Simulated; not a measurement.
# GeCl2 (model cell, started as rutile): following an unstable mode, part 2 of 3

Aim: this structure of GeCl2 (model cell, started as rutile) is to be tested for unstable modes, and one is followed downhill.

DFT r2SCAN, scalar-relativistic, plane waves, PAW.

So far. Step 4 (The mode frozen in, largest atomic shift 0.14 Å): The run ends at a pressure of 1.15 GPa, with forces up to 0.086 eV/Å. Step 5 (Energy along the mode, all amplitudes (two of the runs …): The lowest of the steps tried is at 0.14 Å, 8.17 meV/atom below the parent; the bottom of the well need not coincide with a step.

The structure was built from a prototype and need not be the compound's stable phase.

**6. Relaxation from the frozen mode**

Starting from the lowest point found, all atoms and the cell are let go, so that strain and other modes of the same symmetry can join in.

File input.yaml:

```yaml
crystal:
  lattice:
    - [6.3207850091, 0.0, 0.0]
    - [0.0, 6.3207850091, 0.0]
    - [0.0, 0.0, 3.9452370847]
  atoms:
    - { symbol: Ge, position: [-0.0135686318, -0.0089553711, 0.0] }
    - { symbol: Ge, position: [0.4864313682, 0.5089553711, 0.5] }
    - { symbol: Cl, position: [0.3125436241, 0.3158886974, 0.0] }
    - { symbol: Cl, position: [0.715255804, 0.7186008772, 0.0] }
    - { symbol: Cl, position: [0.8125436241, 0.1841113026, 0.5] }
    - { symbol: Cl, position: [0.215255804, 0.7813991228, 0.5] }
kpoints:
  mp_grid: { grid: [4, 4, 8] }
hamiltonian:
  xc: r2scan
scf:
  occupations: { method: fixed }
output:
  forces: true
  stress: true
  eigenvalues: true
relax:
  adjacent_minimum: "off"
  f_tol: 0.002
  max_steps: 120
  cell: { stress_tol: 0.03 }
```

Run with:

```bash
dft run input.yaml --threads 8 --pin off --max-ram 14336MiB --backend cpu --events-out ev --progress --plain --runs-dir out
```

Numbers of over 12 decimals in the logs are rounded to 6 here.

What it wrote:

```text
[...]
Crystal: 6 atoms, lattice volume = 157.621 Å³
Basis set: ecut = 500 eV, 4059 PW (Γ), exchange–correlation on 192×192×120 points (64 copies of the dense FFT grid, shifted against one another)
Bands: 34, of which v1, the nominal top of the filled ones, is band 28 counted from 1 (27 counted from 0)
Symmetry: 4 space group operations
[...]
k-points: 45 of 128 (time reversal used)
[...]
SCF iter   1: F=—  HF=-12944.745511 eV  |F-HF|=—  |Δ(HF+E_count)|=         —  Δρ=4.94e-3  dr2=2.33e-2  dr2_τ=9.94e-3  ethr=1.77e-3  ⟨swp⟩=5.0  Hψ=5493  notcnv=0  defer=175
[...]
SCF iter   7: F=-12944.765398 eV  HF=-12944.765398 eV  |F-HF|=1.80e-8  |Δ(HF+E_count)|=   1.67e-7  Δρ=3.21e-6  dr2=2.39e-8  dr2_τ=1.13e-9  ethr=1.79e-10  ⟨swp⟩=10.8  Hψ=7017  notcnv=0
SCF 1 converged in 7 iterations: F = -12944.765398 eV  dr2 = 2.39e-8
[...]
relax step   1: F+E_penalty+E_count = -12944.76539806 eV  Δ(F+E_penalty+E_count) = +0.000e0 eV  max|allowed force component| = 6.396e-2 eV/Å  Δτ_max = 0.0000 Å  P = +1.154 GPa  Ω = 157.621 Å³  (7 SCF iters, dr2 threshold 1.00e-7 eV, accepted)
Crystal: 6 atoms, lattice volume = 165.312 Å³
Basis set: ecut = 500 eV, 4163 PW (Γ), exchange–correlation on 192×192×120 points (64 copies of the dense FFT grid, shifted against one another)
[...]
iter 1 solved again at ethr=4.19e-5 eV; its pass at ethr=3.10e-3 eV (dr2=2.35e-2 eV) is discarded
[...]
SCF iter   7: F=-12944.801537 eV  HF=-12944.801537 eV  |F-HF|=4.20e-8  |Δ(HF+E_count)|=   8.09e-7  Δρ=4.19e-6  dr2=5.32e-8  dr2_τ=3.35e-9  ethr=1.07e-9  ⟨swp⟩=9.6  Hψ=6941  notcnv=0
SCF 2 converged in 7 iterations: F = -12944.801537 eV  dr2 = 5.32e-8
relax step   2: F+E_penalty+E_count = -12944.80153684 eV  Δ(F+E_penalty+E_count) = -3.614e-2 eV  max|allowed force component| = 1.965e-1 eV/Å  Δτ_max = 0.0550 Å  P = -0.271 GPa  Ω = 165.312 Å³  energy of the carried Pulay correction = -1.050e-3 eV  (7 SCF iters, dr2 threshold 6.00e-7 eV, accepted)
Crystal: 6 atoms, lattice volume = 167.978 Å³
Basis set: ecut = 500 eV, 4243 PW (Γ), exchange–correlation on 192×192×120 points (64 copies of the dense FFT grid, shifted against one another)
[...]
SCF iter   6: F=-12944.818049 eV  HF=-12944.818049 eV  |F-HF|=3.34e-9  |Δ(HF+E_count)|=   2.76e-7  Δρ=8.17e-6  dr2=9.92e-8  dr2_τ=4.11e-9  ethr=1.07e-9  ⟨swp⟩=10.0  Hψ=7151  notcnv=0
SCF 3 converged in 6 iterations: F = -12944.818049 eV  dr2 = 9.92e-8
relax step   3: F+E_penalty+E_count = -12944.81804910 eV  Δ(F+E_penalty+E_count) = -1.651e-2 eV  max|allowed force component| = 2.041e-1 eV/Å  Δτ_max = 0.0398 Å  P = -0.346 GPa  Ω = 167.978 Å³  energy of the carried Pulay correction = -1.403e-3 eV  (6 SCF iters, dr2 threshold 6.00e-7 eV, accepted)
[... from here on, the SCF cycles and remarks between the steps are left out ...]
relax step   4: F+E_penalty+E_count = -12944.85844643 eV  Δ(F+E_penalty+E_count) = -4.040e-2 eV  max|allowed force component| = 1.535e-1 eV/Å  Δτ_max = 0.1381 Å  P = +0.378 GPa  Ω = 176.840 Å³  energy of the carried Pulay correction = -2.534e-3 eV  (7 SCF iters, dr2 threshold 6.00e-7 eV, accepted)
relax step   5: F+E_penalty+E_count = -12944.87603735 eV  Δ(F+E_penalty+E_count) = -1.759e-2 eV  max|allowed force component| = 3.913e-2 eV/Å  Δτ_max = 0.1103 Å  P = -0.117 GPa  Ω = 178.232 Å³  energy of the carried Pulay correction = -2.706e-3 eV  (7 SCF iters, dr2 threshold 6.00e-7 eV, accepted)
relax step   6: F+E_penalty+E_count = -12944.89236827 eV  Δ(F+E_penalty+E_count) = -1.633e-2 eV  max|allowed force component| = 1.530e-1 eV/Å  Δτ_max = 0.1976 Å  P = -0.397 GPa  Ω = 179.243 Å³  energy of the carried Pulay correction = -2.831e-3 eV  (8 SCF iters, dr2 threshold 1.37e-7 eV, accepted)
relax step   7: F+E_penalty+E_count = -12944.90424658 eV  Δ(F+E_penalty+E_count) = -1.188e-2 eV  max|allowed force component| = 7.956e-2 eV/Å  Δτ_max = 0.1112 Å  P = -0.201 GPa  Ω = 178.169 Å³  energy of the carried Pulay correction = -2.699e-3 eV  (7 SCF iters, dr2 threshold 6.00e-7 eV, accepted)
relax step   8: F+E_penalty+E_count = -12944.90226996 eV  Δ(F+E_penalty+E_count) = +1.977e-3 eV  max|allowed force component| = 1.663e-1 eV/Å  Δτ_max = 0.0440 Å  P = +0.401 GPa  Ω = 174.176 Å³  energy of the carried Pulay correction = -2.200e-3 eV  (6 SCF iters, dr2 threshold 3.96e-7 eV, rejected (line search))
relax step   9: F+E_penalty+E_count = -12944.90842938 eV  Δ(F+E_penalty+E_count) = -4.183e-3 eV  max|allowed force component| = 2.436e-2 eV/Å  Δτ_max = 0.0284 Å  P = +0.055 GPa  Ω = 174.291 Å³  energy of the carried Pulay correction = -2.215e-3 eV  (10 SCF iters, accepted)
relax step  10: F+E_penalty+E_count = -12944.90718539 eV  Δ(F+E_penalty+E_count) = +1.244e-3 eV  max|allowed force component| = 4.454e-2 eV/Å  Δτ_max = 0.0562 Å  P = -0.122 GPa  Ω = 173.810 Å³  energy of the carried Pulay correction = -2.154e-3 eV  (7 SCF iters, dr2 threshold 3.71e-8 eV, rejected (line search))
relax step  11: F+E_penalty+E_count = -12944.90850882 eV  Δ(F+E_penalty+E_count) = -7.944e-5 eV  max|allowed force component| = 1.059e-2 eV/Å  Δτ_max = 0.0090 Å  P = -0.044 GPa  Ω = 174.634 Å³  energy of the carried Pulay correction = -2.258e-3 eV  (10 SCF iters, accepted)
relax step  12: F+E_penalty+E_count = -12944.90872596 eV  Δ(F+E_penalty+E_count) = -2.171e-4 eV  max|allowed force component| = 1.564e-2 eV/Å  Δτ_max = 0.0095 Å  P = -0.011 GPa  Ω = 174.206 Å³  energy of the carried Pulay correction = -2.204e-3 eV  (6 SCF iters, dr2 threshold 2.14e-8 eV, accepted)
relax step  13: F+E_penalty+E_count = -12944.90878959 eV  Δ(F+E_penalty+E_count) = -6.363e-5 eV  max|allowed force component| = 1.523e-2 eV/Å  Δτ_max = 0.0051 Å  P = -0.015 GPa  Ω = 174.198 Å³  energy of the carried Pulay correction = -2.203e-3 eV  (5 SCF iters, dr2 threshold 1.53e-8 eV, accepted)
relax step  14: F+E_penalty+E_count = -12944.90881576 eV  Δ(F+E_penalty+E_count) = -2.618e-5 eV  max|allowed force component| = 7.313e-3 eV/Å  Δτ_max = 0.0081 Å  P = +0.031 GPa  Ω = 174.062 Å³  energy of the carried Pulay correction = -2.186e-3 eV  (6 SCF iters, dr2 threshold 1.45e-8 eV, accepted)
relax step  15: F+E_penalty+E_count = -12944.90887289 eV  Δ(F+E_penalty+E_count) = -5.713e-5 eV  max|allowed force component| = 1.142e-3 eV/Å  Δτ_max = 0.0061 Å  P = +0.010 GPa  Ω = 174.151 Å³  energy of the carried Pulay correction = -2.197e-3 eV  (6 SCF iters, dr2 threshold 3.49e-9 eV, accepted)
Basis set: ecut = 500 eV, 4421 PW (Γ), exchange–correlation on 200×216×120 points (64 copies of the dense FFT grid, shifted against one another)
[...]
SCF iter   8: F=-12944.911360 eV  HF=-12944.911360 eV  |F-HF|=1.82e-12  |Δ(HF+E_count)|=  6.37e-11  Δρ=1.80e-8  dr2=4.97e-13  dr2_τ=6.11e-14  ethr=1.00e-12  ⟨swp⟩=13.7  Hψ=8592  notcnv=0
SCF 16 converged in 8 iterations: F = -12944.911360 eV  dr2 = 4.97e-13
relax step  16: F+E_penalty+E_count = -12944.91136046 eV  Δ(F+E_penalty+E_count) = -2.488e-3 eV  max|allowed force component| = 1.312e-3 eV/Å  Δτ_max = 0.0000 Å  P = +0.010 GPa  Ω = 174.151 Å³  stress off target by 1.58e-2 GPa  SCF on the basis re-selected at this cell (its energy is not comparable with the rows above)  (8 SCF iters)
basis re-selected at this cell: Δ(F+E_penalty+E_count) = -2.488e-3 eV, ΔP = +0.000 GPa vs the last step (what re-selecting the basis moved, of the pressure what is left beyond the Pulay correction that the steps carried, after the strain that the cell walked since its last selection, with what the two solves' SCF thresholds leave and, on support functions, any second-order correction that the steps lacked; it is no measure of the basis error at this ecutwfc). The dense FFT grid was sized anew with the basis: this SCF ran on 50×54×30 points, the steps before it on 48×48×30, so part of this shift can come from that change (see relax.cell in the input reference). [rest of the remark cut]
SCF converged after 8 iterations
Free energy (F): -12944.911360 eV
[...]
Internal energy: -12944.911360 eV  (E = F + TS)
E sigma→0 (E₀):  -12944.911360 eV
Fermi energy:    2.079642 eV
[...]
--- Forces (eV/Å), atoms counted from 1 ---
  atom   1  Ge    -0.00075712     0.00131211     0.00000000
  atom   2  Ge    -0.00075712    -0.00131211     0.00000000
  atom   3  Cl     0.00074772     0.00097922     0.00000000
  atom   4  Cl     0.00000989     0.00062625     0.00000000
  atom   5  Cl     0.00074772    -0.00097922     0.00000000
  atom   6  Cl     0.00000989    -0.00062625     0.00000000
  max |Σ_I F_I| component: 9.75e-7 eV/Å
--- Stress (GPa, compression-positive) ---
        0.015772       0.000000       0.000000
        0.000000       0.010003       0.000000
        0.000000       0.000000       0.005448
  P = ⅓ Tr σ = 0.0104 GPa (0.104 kbar)
--- Band table (eV; the first three rows and the last of 45) ---
  k-point 0: bands = [... 24 lower, 0.3161, 0.4454, 0.4925, 2.0079, 4.7457, 5.0497, 6.0998, 7.1200, ... 2 higher]
  k-point 1: bands = [... 24 lower, 0.3371, 0.3605, 0.7337, 2.0796, 5.1597, 5.4030, 5.8983, 7.1362, ... 2 higher]
  k-point 2: bands = [... 24 lower, 0.2637, 0.2781, 0.8656, 1.9903, 5.6877, 6.0120, 6.0291, 6.8688, ... 2 higher]
  k-point 44: bands = [... 24 lower, 0.0910, 0.0910, 0.7470, 0.7470, 6.0406, 6.0406, 6.6480, 6.6480, ... 2 higher]
--- Relaxed structure (15 steps of the walk, 13 accepted, 1 SCFs on fresh bases) ---
  F+E_penalty+E_count = -12944.91136046 eV   max|allowed force component| = 1.312e-3 eV/Å   (the final SCF, on the basis selected at the relaxed cell)
  cell:  # Å, volume = 174.1510 Å³
    - [6.636851, 0.0, 0.0]
    - [0.0, 6.873908, 0.0]
    - [0.0, 0.0, 3.817335]
  atoms:
    - { symbol: Ge, position: [-0.036895, -0.027110, 0.0] }
    - { symbol: Ge, position: [0.463105, 0.527110, 0.5] }
    - { symbol: Cl, position: [0.266873, 0.381223, 0.0] }
    - { symbol: Cl, position: [0.784253, 0.688429, 0.0] }
    - { symbol: Cl, position: [0.766873, 0.118777, 0.5] }
    - { symbol: Cl, position: [0.284253, 0.811571, 0.5] }
```

Wall time 2.9 min (8 threads of Arm Neoverse N1, shared host); peak memory 1.1 GiB.

The steps of the relaxation:

```csv
step,energy less that of the first step (eV),largest force component (eV/Å),pressure (GPa),volume (Å³)
1,0.0000,0.0640,1.15,157.62
2,-0.0361,0.1965,-0.27,165.31
3,-0.0527,0.2041,-0.35,167.98
4,-0.0930,0.1535,0.38,176.84
5,-0.1106,0.0391,-0.12,178.23
6,-0.1270,0.1530,-0.40,179.24
7,-0.1388,0.0796,-0.20,178.17
8,-0.1369,0.1663,0.40,174.18
9,-0.1430,0.0244,0.06,174.29
10,-0.1418,0.0445,-0.12,173.81
11,-0.1431,0.0106,-0.04,174.63
12,-0.1433,0.0156,-0.01,174.21
13,-0.1434,0.0152,-0.02,174.20
14,-0.1434,0.0073,0.03,174.06
15,-0.1435,0.0011,0.01,174.15
16*,-0.1460,0.0013,0.01,174.15
```

Relaxation steps marked * repeat the geometry before them on a plane-wave basis chosen anew for their cell, so energy and pressure can jump there. Relaxation steps 8, 10 were tried and not accepted.

The run keeps the 4 symmetry operations that it works with, so distortions that break them were not tested.

```csv
cell as run,before,after,change
a (Å),6.321,6.637,+5.0 %
b (Å),6.321,6.874,+8.8 %
c (Å),3.945,3.817,-3.2 %
volume (Å³/atom),26.27,29.03,+10.5 %
```

The atoms that moved most (Å, as changes of fractional coordinates times the final cell):

```csv
atom,dx,dy,dz,length
Cl5,-0.303,-0.449,0.000,0.542
Cl3,-0.303,0.449,0.000,0.542
Cl6,0.458,0.207,0.000,0.503
Cl4,0.458,-0.207,0.000,0.503
Ge2,-0.155,0.125,0.000,0.199
Ge1,-0.155,-0.125,0.000,0.199
```

Final coordinates:

```xyz
6
Lattice="6.6369 0.0000 0.0000 0.0000 6.8739 0.0000 0.0000 0.0000 3.8173" Properties=species:S:1:pos:R:3 pbc="T T T"
Ge   -0.2449   -0.1864    0.0000
Ge    3.0736    3.6233    1.9087
Cl    1.7712    2.6205    0.0000
Cl    5.2050    4.7322    0.0000
Cl    5.0896    0.8165    1.9087
Cl    1.8865    5.5787    1.9087
```

This step gave:

```
pressure          : 0.01041 GPa
gap on the k-mesh : 2.666 eV
volume per atom   : 29.03 Å³
```

The distorted start has space group Pmn2_1; the relaxation ends in Pmn2_1.

**7. The new phase in its own primitive cell**

The relaxed structure is symmetrised, reduced to its primitive cell and relaxed tightly, as its phonons need.

File input.yaml:

```yaml
crystal:
  lattice:
    - [3.8173347234, 0.0, 0.0]
    - [0.0, 6.8739078386, 0.0]
    - [0.0, 0.0, 6.6368506675]
  atoms:
    - { symbol: Ge, position: [0.0, 0.777110285, 0.9631048543] }
    - { symbol: Ge, position: [0.5, 0.222889715, 0.4631048543] }
    - { symbol: Cl, position: [0.0, 0.3687769091, 0.26687339] }
    - { symbol: Cl, position: [0.0, 0.0615707073, 0.7842525519] }
    - { symbol: Cl, position: [0.5, 0.6312230909, 0.76687339] }
    - { symbol: Cl, position: [0.5, 0.9384292927, 0.2842525519] }
kpoints:
  mp_grid: { grid: [6, 4, 4] }
hamiltonian:
  xc: r2scan
scf:
  occupations: { method: fixed }
output:
  forces: true
  stress: true
  eigenvalues: true
relax:
  adjacent_minimum: "off"
  f_tol: 0.001
  max_steps: 60
  cell: { stress_tol: 0.01 }
```

What it wrote:

```text
[...]
Crystal: 6 atoms, lattice volume = 174.151 Å³
Basis set: ecut = 500 eV, 4421 PW (Γ), exchange–correlation on 120×216×200 points (64 copies of the dense FFT grid, shifted against one another)
Bands: 34, of which v1, the nominal top of the filled ones, is band 28 counted from 1 (27 counted from 0)
Symmetry: 4 space group operations
[...]
cell:  # Å, volume = 174.4589 Å³
    - [3.817187, 0, 0]
    - [0, 6.878954, 6.890225116879974e-19]
    - [0, 6.652605219610243e-19, 6.643963]
  atoms:
    - { symbol: Ge, position: [0, 0.777173, 0.962942] }
    - { symbol: Ge, position: [0.5, 0.222827, 0.462942] }
    - { symbol: Cl, position: [0, 0.368635, 0.267021] }
    - { symbol: Cl, position: [0, 0.061296, 0.784268] }
    - { symbol: Cl, position: [0.5, 0.631365, 0.767021] }
    - { symbol: Cl, position: [0.5, 0.938704, 0.284268] }
[key lines of the parts left out:]
SCF converged after 5 iterations
Free energy (F): -12944.911358 eV
Fermi energy:    2.067524 eV
P = ⅓ Tr σ = -0.0003 GPa (-0.003 kbar)
```

The job ended after 68 s (8 threads; peak memory 1.1 GiB; 8.8 min of CPU time).

Step by step:

```csv
step,energy less that of the first step (eV),largest force component (eV/Å),pressure (GPa),volume (Å³)
1,0.0000,0.0013,0.01,174.15
2,0.0000,0.0038,0.00,174.34
3,0.0000,0.0028,-0.01,174.49
4,0.0000,0.0020,0.00,174.45
5,0.0000,0.0043,0.01,174.47
6,0.0000,0.0004,0.00,174.46
7*,0.0000,0.0004,0.00,174.46
```

Relaxation steps marked * repeat the geometry before them on a plane-wave basis chosen anew for their cell, so energy and pressure can jump there. Relaxation step 5 was tried and not accepted.

Forces are held to the 4 operations that the run works with; a distortion that breaks them can't arise in this run.

```csv
"conventional cell, symmetrised",before,after,change
a (Å),3.817,3.817,-0.0 %
b (Å),6.874,6.879,+0.1 %
c (Å),6.637,6.644,+0.1 %
volume (Å³/atom),29.03,29.08,+0.2 %
```

Final coordinates:

```cif
data_structure
_symmetry_space_group_name_H-M 'P 1'
_symmetry_Int_Tables_number 1
_cell_length_a 3.8172
_cell_length_b 6.8790
_cell_length_c 6.6440
_cell_angle_alpha 90.000
_cell_angle_beta 90.000
_cell_angle_gamma 90.000
_cell_volume 174.46
loop_
_atom_site_label
_atom_site_type_symbol
_atom_site_fract_x
_atom_site_fract_y
_atom_site_fract_z
_atom_site_occupancy
Ge1 Ge 0.00000 0.77717 0.96294 1
Ge2 Ge 0.50000 0.22283 0.46294 1
Cl3 Cl 0.00000 0.36863 0.26702 1
Cl4 Cl 0.00000 0.06130 0.78427 1
Cl5 Cl 0.50000 0.63137 0.76702 1
Cl6 Cl 0.50000 0.93870 0.28427 1
```

Numbers from this step:

```
pressure           : -2.68e-4 GPa
gap on the k-mesh  : 2.661 eV
volume per atom    : 29.08 Å³
direct gap on mesh : 2.740 eV
```

The largest force component left is 0.41 meV/Å and the pressure is 0.000 GPa, within the tolerances set. The cell now holds 29.08 Å³/atom.

[end of part 2 of 3]

[Logs are printed without paths, hosts, clocks, repeated set-up lines and the standing remarks that a program may print on its own settings, such as how far it seeks lower states.]

[Hosts, paths, dates, database ids (printed as entryN), source tags and the programs' standing remarks are cut or masked in the printed files.]
